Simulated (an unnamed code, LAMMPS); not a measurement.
# Which site? a vacancy of O in amorphous 52In2O3-48Li2O (mol %) (125 atoms), part 3 of 4

Aim: make a vacancy of O at several sites of amorphous 52In2O3-48Li2O (mol %) (125 atoms), relax each, and compare their energies.

unnamed code; Kohn-Sham DFT, PBE, PAW (set soft_2), plane waves.

The cell: 32 In, 30 Li and 63 O. The quench rate of 300 K/ps far exceeds what a furnace or splat quench reaches. The network of bonds at the start is that of the classical potential that made the cell. The Brillouin zone is sampled at Γ only, in a cell whose shortest periodic width is 11 Å.

So far. Step 3 (Relaxation): The relaxation converged after 19 steps, 4.16 eV below its start, with a largest force component of 0.019 eV/Å. Step 5 (Vacancy of O, site O72): The relaxation converged after 9 steps, 0.847 eV below its start, with a largest force component of 0.040 eV/Å.

### Step 6. Vacancy of O, site O70

The site has 6 bonded neighbours (Li2In4) at 2.25 Å on average. 

input.yaml reads:

```yaml
crystal:
  lattice:
    - [11.46737, 0.0, 0.0]
    - [0.0, 11.46737, 0.0]
    - [0.0, 0.0, 11.46737]
  atoms:
    [... atom lines 1 to 66 left out ...]
    - { symbol: O, position: [0.56056, 0.27758, 0.18118] }
    - { symbol: O, position: [0.78407, 0.85839, 0.91545] }
    - { symbol: O, position: [0.41975, 0.72612, 0.99141] }
    - { symbol: O, position: [0.11241, 0.34949, 0.70617] }
    - { symbol: O, position: [0.21051, 0.05351, 0.69786] }
    - { symbol: O, position: [0.01236, 0.90209, 0.80956] }
    - { symbol: O, position: [0.58015, 0.24044, 0.59897] }
    [... atom lines 74 to 124 left out ...]
kpoints:
  mp_grid: { grid: [1, 1, 1] }
hamiltonian:
  xc: pbe
scf:
  occupations: { method: fermi_dirac, width: 0.025 }
output:
  forces: true
  eigenvalues: true
relax:
  f_tol: 0.05
  max_steps: 90
```

Run with:

```sh
$ dft run input.yaml --threads 4 --pin off --max-ram 8192MiB --backend cpu --events-out ev --progress --plain --runs-dir out
```

Numbers of over 12 decimals in the logs are rounded to 6 here.

Output:

```text
[...]
Crystal: 124 atoms, lattice volume = 1507.966 Å³
Basis set: ecut = 420 eV, 29423 PW (Γ), exchange–correlation on 160×160×160 points (8 copies of the dense FFT grid, shifted against one another)
Bands: 563, of which v1, the nominal top of the filled ones, is band 439 counted from 1 (438 counted from 0)
Symmetry: 1 space group operations
[...]
k-points: 1
[...]
SCF iter   1: F=—  HF=-220493.012084 eV  |F-HF|=—  |Δ(HF+E_count)|=         —  Δρ=2.91e-3  dr2=2.43e-1  ethr=1.77e-3  ⟨swp⟩=6.0  Hψ=2398  notcnv=0  defer=37
[...]
SCF iter   5: F=—  HF=-220492.972909 eV  |F-HF|=—  |Δ(HF+E_count)|=   7.66e-7  Δρ=1.41e-4  dr2=2.95e-4  ethr=1.46e-7  ⟨swp⟩=2.0  Hψ=858  notcnv=0  defer=114
SCF iter   6: F=-220492.972898 eV  HF=-220492.972904 eV  |F-HF|=5.86e-6  |Δ(HF+E_count)|=   5.77e-6  Δρ=5.74e-5  dr2=4.66e-5  ethr=7.12e-9  ⟨swp⟩=10.0  Hψ=3014  notcnv=0
SCF 1 converged in 6 iterations: F = -220492.972898 eV  dr2 = 4.66e-5
[...]
relax step   1: F+E_penalty+E_count = -220492.97289774 eV  Δ(F+E_penalty+E_count) = +0.000e0 eV  max|allowed force component| = 1.048e0 eV/Å  Δτ_max = 0.0000 Å  (6 SCF iters, dr2 threshold 6.25e-5 eV, accepted)
[...]
relax step   2: F+E_penalty+E_count = -220493.53700074 eV  Δ(F+E_penalty+E_count) = -5.641e-1 eV  max|allowed force component| = 5.096e-1 eV/Å  Δτ_max = 0.1953 Å  (7 SCF iters, dr2 threshold 6.86e-5 eV, accepted)
[...]
relax step   3: F+E_penalty+E_count = -220493.86912041 eV  Δ(F+E_penalty+E_count) = -3.321e-1 eV  max|allowed force component| = 3.168e-1 eV/Å  Δτ_max = 0.2000 Å  (9 SCF iters, dr2 threshold 1.62e-5 eV, accepted)
relax step   4: F+E_penalty+E_count = -220493.98315254 eV  Δ(F+E_penalty+E_count) = -1.140e-1 eV  max|allowed force component| = 2.357e-1 eV/Å  Δτ_max = 0.0834 Å  (7 SCF iters, dr2 threshold 2.37e-5 eV, accepted)
relax step   5: F+E_penalty+E_count = -220494.04051908 eV  Δ(F+E_penalty+E_count) = -5.737e-2 eV  max|allowed force component| = 1.338e-1 eV/Å  Δτ_max = 0.2000 Å  (8 SCF iters, dr2 threshold 2.15e-5 eV, accepted)
relax step   6: F+E_penalty+E_count = -220494.06673210 eV  Δ(F+E_penalty+E_count) = -2.621e-2 eV  max|allowed force component| = 6.081e-2 eV/Å  Δτ_max = 0.0287 Å  (6 SCF iters, dr2 threshold 5.76e-6 eV, accepted)
relax step   7: F+E_penalty+E_count = -220494.09761622 eV  Δ(F+E_penalty+E_count) = -3.088e-2 eV  max|allowed force component| = 1.058e-1 eV/Å  Δτ_max = 0.2000 Å  (10 SCF iters, accepted)
relax step   8: F+E_penalty+E_count = -220494.14006803 eV  Δ(F+E_penalty+E_count) = -4.245e-2 eV  max|allowed force component| = 1.073e-1 eV/Å  Δτ_max = 0.1958 Å  (9 SCF iters, accepted)
relax step   9: F+E_penalty+E_count = -220494.18163314 eV  Δ(F+E_penalty+E_count) = -4.157e-2 eV  max|allowed force component| = 1.194e-1 eV/Å  Δτ_max = 0.1950 Å  (7 SCF iters, dr2 threshold 1.15e-5 eV, accepted)
relax step  10: F+E_penalty+E_count = -220494.22499525 eV  Δ(F+E_penalty+E_count) = -4.336e-2 eV  max|allowed force component| = 1.038e-1 eV/Å  Δτ_max = 0.2000 Å  (7 SCF iters, dr2 threshold 1.43e-5 eV, accepted)
relax step  11: F+E_penalty+E_count = -220494.23644141 eV  Δ(F+E_penalty+E_count) = -1.145e-2 eV  max|allowed force component| = 4.380e-2 eV/Å  Δτ_max = 0.0778 Å  (7 SCF iters, dr2 threshold 8.15e-6 eV, accepted)
[...]
relax step  12: F+E_penalty+E_count = -220494.23644324 eV  Δ(F+E_penalty+E_count) = -1.829e-6 eV  max|allowed force component| = 4.382e-2 eV/Å  Δτ_max = 0.0000 Å  (5 SCF iters, accepted)
SCF converged after 5 iterations
Free energy (F): -220494.236443 eV
[...]
Internal energy: -220494.236443 eV  (E = F + TS)
E sigma→0 (E₀):  -220494.236443 eV
Fermi energy:    8.359876 eV
[...]
Σ components = -220494.236443   (vs F -220494.236443, Δ=0.00e0)
--- Forces (eV/Å), atoms counted from 1 ---
  atom   1  In     0.02159927     0.00590515     0.01610791
  atom   2  In    -0.01360457    -0.01232750     0.02320343
  atom   3  In    -0.02434083    -0.01064381    -0.00105904
  atom   4  In    -0.01697049    -0.01852999    -0.02114204
[...]
atom 124  O      0.01431377    -0.00254175     0.00119111
  max |Σ_I F_I| component: 2.74e-5 eV/Å
--- Band table (eV) ---
[...]
--- Relaxed structure (12 steps of the walk, 12 accepted, 0 SCFs on fresh bases) ---
  F+E_penalty+E_count = -220494.23644324 eV   max|allowed force component| = 4.382e-2 eV/Å
  atoms:
    - { symbol: In, position: [0.974781, 0.876977, 0.252504] }
    - { symbol: In, position: [0.858575, 0.270781, 0.968969] }
    - { symbol: In, position: [0.655223, 0.047808, 0.592775] }
    - { symbol: In, position: [0.601241, 0.252433, 0.408620] }
[...]
- { symbol: O, position: [0.323004, 0.375537, 0.058289] }
```

Elapsed: 3.3 min, on 4 threads of Intel Xeon Platinum 8375C at 2.90GHz (Ice Lake), shared host; peak memory 2.7 GiB; 13 min of CPU time.

The relaxation converged after 12 steps, 1.26 eV below its start, with a largest force component of 0.044 eV/Å.

The surroundings of the place of the removed atom, after relaxation: 11 atoms, nearest first, with positions taken from that point. Atoms keep their numbers of the cell before the removal, where the removed atom was number 70.

```
atom      x      y      z  distance (Å)  bonds
Li52   0.53  -0.09   2.23          2.29      5
Li47   1.74  -1.48  -0.26          2.30      3
In17   1.90   1.18  -0.69          2.34      5
O125   0.67   0.73  -2.28          2.49      3
In24  -1.29   0.03  -2.23          2.58      5
O102  -2.02   1.57  -0.77          2.67      4
In19  -0.83   2.51   0.71          2.73      4
 In7  -1.89  -1.89   0.74          2.77      4
 O94   2.20   0.96   1.53          2.85      5
O121  -1.79  -1.80  -1.30          2.85      4
 O75  -0.89   1.29   2.39          2.86      4
```

The column of bonds counts only the pairs O-In within 2.77 Å, O-Li within 2.58 Å, In-In within 2.90 Å; other neighbours, such as metal atoms beside each other in a compound, aren't counted, and periodic images can show an atom twice.

The largest move is 0.97 Å, by Li53.

### Step 7. Vacancy of O, site O63

The site has 5 bonded neighbours (Li3In2) at 2.03 Å on average. 

input.yaml, the sections that differ from step 6:

```yaml
crystal:
  lattice:
    - [11.46737, 0.0, 0.0]
    - [0.0, 11.46737, 0.0]
    - [0.0, 0.0, 11.46737]
  atoms:
    [... atom lines 1 to 59 left out ...]
    - { symbol: Li, position: [0.61615, 0.49975, 0.94885] }
    - { symbol: Li, position: [0.21925, 0.21496, 0.66924] }
    - { symbol: Li, position: [0.85044, 0.22401, 0.67427] }
    - { symbol: O, position: [0.75364, 0.38165, 0.87789] }
    - { symbol: O, position: [0.82957, 0.53087, 0.13823] }
    - { symbol: O, position: [0.84798, 0.66087, 0.61239] }
    - { symbol: O, position: [0.56056, 0.27758, 0.18118] }
    [... atom lines 67 to 124 left out ...]
# kpoints, hamiltonian, scf, output, relax: as in step 6
```

Output:

```text
[...]
Crystal: 124 atoms, lattice volume = 1507.966 Å³
Basis set: ecut = 420 eV, 29423 PW (Γ), exchange–correlation on 160×160×160 points (8 copies of the dense FFT grid, shifted against one another)
Bands: 563, of which v1, the nominal top of the filled ones, is band 439 counted from 1 (438 counted from 0)
Symmetry: 1 space group operations
[...]
k-points: 1
[...]
SCF iter   1: F=—  HF=-220492.821194 eV  |F-HF|=—  |Δ(HF+E_count)|=         —  Δρ=2.92e-3  dr2=2.80e-1  ethr=1.77e-3  ⟨swp⟩=6.0  Hψ=2397  notcnv=0  defer=36
[...]
SCF iter   5: F=—  HF=-220492.776177 eV  |F-HF|=—  |Δ(HF+E_count)|=   3.99e-5  Δρ=1.49e-4  dr2=3.33e-4  ethr=2.00e-7  ⟨swp⟩=2.0  Hψ=843  notcnv=0  defer=116
SCF iter   6: F=-220492.776177 eV  HF=-220492.776177 eV  |F-HF|=8.76e-7  |Δ(HF+E_count)|=   1.14e-8  Δρ=6.32e-5  dr2=5.95e-5  ethr=7.12e-9  ⟨swp⟩=10.0  Hψ=3013  notcnv=0
SCF 1 converged in 6 iterations: F = -220492.776177 eV  dr2 = 5.95e-5
[...]
relax step   1: F+E_penalty+E_count = -220492.77617746 eV  Δ(F+E_penalty+E_count) = +0.000e0 eV  max|allowed force component| = 8.871e-1 eV/Å  Δτ_max = 0.0000 Å  (6 SCF iters, dr2 threshold 6.25e-5 eV, accepted)
[...]
relax step   2: F+E_penalty+E_count = -220493.34193551 eV  Δ(F+E_penalty+E_count) = -5.658e-1 eV  max|allowed force component| = 6.316e-1 eV/Å  Δτ_max = 0.1963 Å  (7 SCF iters, dr2 threshold 4.92e-5 eV, accepted)
[...]
relax step   3: F+E_penalty+E_count = -220493.83004859 eV  Δ(F+E_penalty+E_count) = -4.881e-1 eV  max|allowed force component| = 3.417e-1 eV/Å  Δτ_max = 0.2000 Å  (8 SCF iters, dr2 threshold 2.49e-5 eV, accepted)
relax step   4: F+E_penalty+E_count = -220493.95018826 eV  Δ(F+E_penalty+E_count) = -1.201e-1 eV  max|allowed force component| = 5.610e-1 eV/Å  Δτ_max = 0.1947 Å  (7 SCF iters, dr2 threshold 3.42e-5 eV, accepted)
relax step   5: F+E_penalty+E_count = -220494.16448625 eV  Δ(F+E_penalty+E_count) = -2.143e-1 eV  max|allowed force component| = 2.241e-1 eV/Å  Δτ_max = 0.2000 Å  (7 SCF iters, dr2 threshold 9.21e-5 eV, accepted)
relax step   6: F+E_penalty+E_count = -220494.27298427 eV  Δ(F+E_penalty+E_count) = -1.085e-1 eV  max|allowed force component| = 2.471e-1 eV/Å  Δτ_max = 0.2000 Å  (8 SCF iters, dr2 threshold 8.02e-6 eV, accepted)
relax step   7: F+E_penalty+E_count = -220494.30942805 eV  Δ(F+E_penalty+E_count) = -3.644e-2 eV  max|allowed force component| = 1.209e-1 eV/Å  Δτ_max = 0.0309 Å  (6 SCF iters, dr2 threshold 9.75e-6 eV, accepted)
relax step   8: F+E_penalty+E_count = -220494.40234149 eV  Δ(F+E_penalty+E_count) = -9.291e-2 eV  max|allowed force component| = 1.092e-1 eV/Å  Δτ_max = 0.2000 Å  (9 SCF iters, dr2 threshold 3.50e-6 eV, accepted)
relax step   9: F+E_penalty+E_count = -220494.49754686 eV  Δ(F+E_penalty+E_count) = -9.521e-2 eV  max|allowed force component| = 1.117e-1 eV/Å  Δτ_max = 0.1948 Å  (9 SCF iters, dr2 threshold 2.85e-6 eV, accepted)
relax step  10: F+E_penalty+E_count = -220494.58078692 eV  Δ(F+E_penalty+E_count) = -8.324e-2 eV  max|allowed force component| = 2.275e-1 eV/Å  Δτ_max = 0.1951 Å  (8 SCF iters, dr2 threshold 1.02e-5 eV, accepted)
relax step  11: F+E_penalty+E_count = -220494.70257175 eV  Δ(F+E_penalty+E_count) = -1.218e-1 eV  max|allowed force component| = 1.384e-1 eV/Å  Δτ_max = 0.2000 Å  (7 SCF iters, dr2 threshold 5.17e-5 eV, accepted)
relax step  12: F+E_penalty+E_count = -220494.73288588 eV  Δ(F+E_penalty+E_count) = -3.031e-2 eV  max|allowed force component| = 2.225e-1 eV/Å  Δτ_max = 0.1056 Å  (8 SCF iters, dr2 threshold 7.09e-6 eV, accepted)
relax step  13: F+E_penalty+E_count = -220494.81979787 eV  Δ(F+E_penalty+E_count) = -8.691e-2 eV  max|allowed force component| = 1.124e-1 eV/Å  Δτ_max = 0.2000 Å  (8 SCF iters, dr2 threshold 1.83e-5 eV, accepted)
relax step  14: F+E_penalty+E_count = -220494.86003158 eV  Δ(F+E_penalty+E_count) = -4.023e-2 eV  max|allowed force component| = 1.247e-1 eV/Å  Δτ_max = 0.2000 Å  (9 SCF iters, dr2 threshold 3.22e-6 eV, accepted)
relax step  15: F+E_penalty+E_count = -220494.87429596 eV  Δ(F+E_penalty+E_count) = -1.426e-2 eV  max|allowed force component| = 9.750e-2 eV/Å  Δτ_max = 0.0750 Å  (7 SCF iters, dr2 threshold 3.97e-6 eV, accepted)
relax step  16: F+E_penalty+E_count = -220494.90480444 eV  Δ(F+E_penalty+E_count) = -3.051e-2 eV  max|allowed force component| = 8.242e-2 eV/Å  Δτ_max = 0.1336 Å  (7 SCF iters, dr2 threshold 5.81e-6 eV, accepted)
relax step  17: F+E_penalty+E_count = -220494.94940504 eV  Δ(F+E_penalty+E_count) = -4.460e-2 eV  max|allowed force component| = 8.323e-2 eV/Å  Δτ_max = 0.1946 Å  (8 SCF iters, dr2 threshold 4.15e-6 eV, accepted)
relax step  18: F+E_penalty+E_count = -220494.97084718 eV  Δ(F+E_penalty+E_count) = -2.144e-2 eV  max|allowed force component| = 1.111e-1 eV/Å  Δτ_max = 0.0656 Å  (7 SCF iters, dr2 threshold 4.95e-6 eV, accepted)
relax step  19: F+E_penalty+E_count = -220494.99555984 eV  Δ(F+E_penalty+E_count) = -2.471e-2 eV  max|allowed force component| = 1.482e-1 eV/Å  Δτ_max = 0.2000 Å  (8 SCF iters, dr2 threshold 1.24e-5 eV, accepted)
relax step  20: F+E_penalty+E_count = -220495.00773528 eV  Δ(F+E_penalty+E_count) = -1.218e-2 eV  max|allowed force component| = 6.558e-2 eV/Å  Δτ_max = 0.0353 Å  (6 SCF iters, dr2 threshold 2.20e-5 eV, accepted)
relax step  21: F+E_penalty+E_count = -220495.02655589 eV  Δ(F+E_penalty+E_count) = -1.882e-2 eV  max|allowed force component| = 5.120e-2 eV/Å  Δτ_max = 0.2000 Å  (9 SCF iters, accepted)
relax step  22: F+E_penalty+E_count = -220495.04350522 eV  Δ(F+E_penalty+E_count) = -1.695e-2 eV  max|allowed force component| = 8.109e-2 eV/Å  Δτ_max = 0.1950 Å  (9 SCF iters, accepted)
relax step  23: F+E_penalty+E_count = -220495.06741521 eV  Δ(F+E_penalty+E_count) = -2.391e-2 eV  max|allowed force component| = 9.991e-2 eV/Å  Δτ_max = 0.1955 Å  (8 SCF iters, dr2 threshold 4.01e-6 eV, accepted)
relax step  24: F+E_penalty+E_count = -220495.09764538 eV  Δ(F+E_penalty+E_count) = -3.023e-2 eV  max|allowed force component| = 7.632e-2 eV/Å  Δτ_max = 0.1942 Å  (7 SCF iters, dr2 threshold 9.98e-6 eV, accepted)
relax step  25: F+E_penalty+E_count = -220495.10354259 eV  Δ(F+E_penalty+E_count) = -5.897e-3 eV  max|allowed force component| = 2.299e-1 eV/Å  Δτ_max = 0.1992 Å  (8 SCF iters, dr2 threshold 3.40e-6 eV, accepted)
relax step  26: F+E_penalty+E_count = -220495.10130134 eV  Δ(F+E_penalty+E_count) = +2.241e-3 eV  max|allowed force component| = 1.465e-1 eV/Å  Δτ_max = 0.2000 Å  (7 SCF iters, dr2 threshold 3.08e-5 eV, rejected (line search))
relax step  27: F+E_penalty+E_count = -220495.12683630 eV  Δ(F+E_penalty+E_count) = -2.329e-2 eV  max|allowed force component| = 1.987e-1 eV/Å  Δτ_max = 0.0989 Å  (10 SCF iters, accepted)
relax step  28: F+E_penalty+E_count = -220495.13463526 eV  Δ(F+E_penalty+E_count) = -7.799e-3 eV  max|allowed force component| = 6.440e-2 eV/Å  Δτ_max = 0.1000 Å  (6 SCF iters, dr2 threshold 2.95e-5 eV, accepted)
relax step  29: F+E_penalty+E_count = -220495.08624327 eV  Δ(F+E_penalty+E_count) = +4.839e-2 eV  max|allowed force component| = 1.357e-1 eV/Å  Δτ_max = 0.1500 Å  (11 SCF iters, rejected (line search))
[...]
relax step  30: F+E_penalty+E_count = -220495.14004192 eV  Δ(F+E_penalty+E_count) = -5.407e-3 eV  max|allowed force component| = 1.744e-2 eV/Å  Δτ_max = 0.0273 Å  (11 SCF iters, accepted)
SCF converged after 11 iterations
Free energy (F): -220495.140042 eV
[...]
Internal energy: -220495.140042 eV  (E = F + TS)
E sigma→0 (E₀):  -220495.140042 eV
Fermi energy:    8.528375 eV
[...]
Σ components = -220495.140042   (vs F -220495.140042, Δ=0.00e0)
--- Forces (eV/Å), atoms counted from 1 ---
  atom   1  In    -0.00381930    -0.01124104     0.00310705
  atom   2  In    -0.00047415     0.00001346    -0.00314592
  atom   3  In    -0.00712177    -0.00672593     0.00850325
  atom   4  In     0.00196544     0.00882210    -0.00387753
[...]
atom 124  O     -0.00881866    -0.00161462     0.00618734
  max |Σ_I F_I| component: 2.39e-5 eV/Å
--- Band table (eV) ---
[...]
--- Relaxed structure (30 steps of the walk, 28 accepted, 0 SCFs on fresh bases) ---
  F+E_penalty+E_count = -220495.14004192 eV   max|allowed force component| = 1.744e-2 eV/Å
  atoms:
    - { symbol: In, position: [0.967899, 0.856519, 0.268263] }
    - { symbol: In, position: [0.871371, 0.245425, 0.973388] }
    - { symbol: In, position: [0.639153, 0.049139, 0.588015] }
    - { symbol: In, position: [0.592596, 0.249051, 0.401521] }
[...]
- { symbol: O, position: [0.329574, 0.412512, 0.046121] }
```

It took 8.5 min on 4 threads; peak memory 2.7 GiB.

The relaxation converged after 30 steps, 2.36 eV below its start, with a largest force component of 0.017 eV/Å.

[end of part 3 of 4]

[Logs are printed without paths, hosts, clocks, repeated set-up lines and the standing remarks that a program may print on its own settings, such as how far it seeks lower states.]

[Hosts, paths, dates, database ids (printed as entryN), source tags and the programs' standing remarks are cut or masked in the printed files.]
